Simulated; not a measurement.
```cif
data_zrpdses3
_symmetry_space_group_name_H-M 'P 1'
_symmetry_Int_Tables_number 1
_cell_length_a 3.6209
_cell_length_b 3.6209
_cell_length_c 47.3861
_cell_angle_alpha 90.000
_cell_angle_beta 90.000
_cell_angle_gamma 120.000
_cell_volume 538.05
loop_
_atom_site_label
_atom_site_type_symbol
_atom_site_fract_x
_atom_site_fract_y
_atom_site_fract_z
_atom_site_occupancy
S1 S 0.66667 0.33333 0.40624 1
Zr2 Zr 0.00000 0.00000 0.43730 1
S3 S 0.33333 0.66667 0.46832 1
Se4 Se 0.33333 0.66667 0.53971 1
Pd5 Pd 0.66667 0.33333 0.56816 1
S6 S 0.00000 0.00000 0.59376 1
_calc_subject 'The stack of 1T-ZrS2 under 1T-PdSSe, shifted by two thirds of the diagonal between two gates'
_calc_method 'plane-wave DFT, PBE-D3(BJ), built-in PAW (and 1 further level or step)'
_calc_program 'unnamed code'
_calc_settings_of_one_run 'cutoff 420 eV, 24×24×1 k-mesh, smearing width 0.02585 eV, 2 layers, stack of 1T-ZrS2 under 1T-PdSSe, shifted by two thirds of the diagonal, gates two, opposite, displacement field 0, distance from the layer to a gate 6 Å'
_calc_cost '7 runs, 15 min in all on 4 threads of Arm Neoverse V2, shared host (the runs of this entry)'
_calc_notes 'The program’s warnings: xc potential rough in thin density. Spin-orbit coupling is left out, which matters for the bands of elements this heavy.'
_calc_gap_with_uncharged_gates '0.336 eV'
_calc_electrostatic_distance_between_the_gates '10.6 Å'
_calc_geometric_distance_between_the_gates '20.9 Å'
_calc_gap_at_4p34_v_nm '0.0924 eV'
```

[Logs are printed without paths, hosts, clocks, repeated set-up lines and the standing remarks that a program may print on its own settings, such as how far it seeks lower states.]

[Hosts, paths, dates, database ids (printed as entryN), source tags and the programs' standing remarks are cut or masked in the printed files.]

[Maps of the electrostatic potential energy from the program leave out the sawtooth potential of an applied field or a dipole correction, so their vacuum need not be flat; planar profiles and work functions include it.]
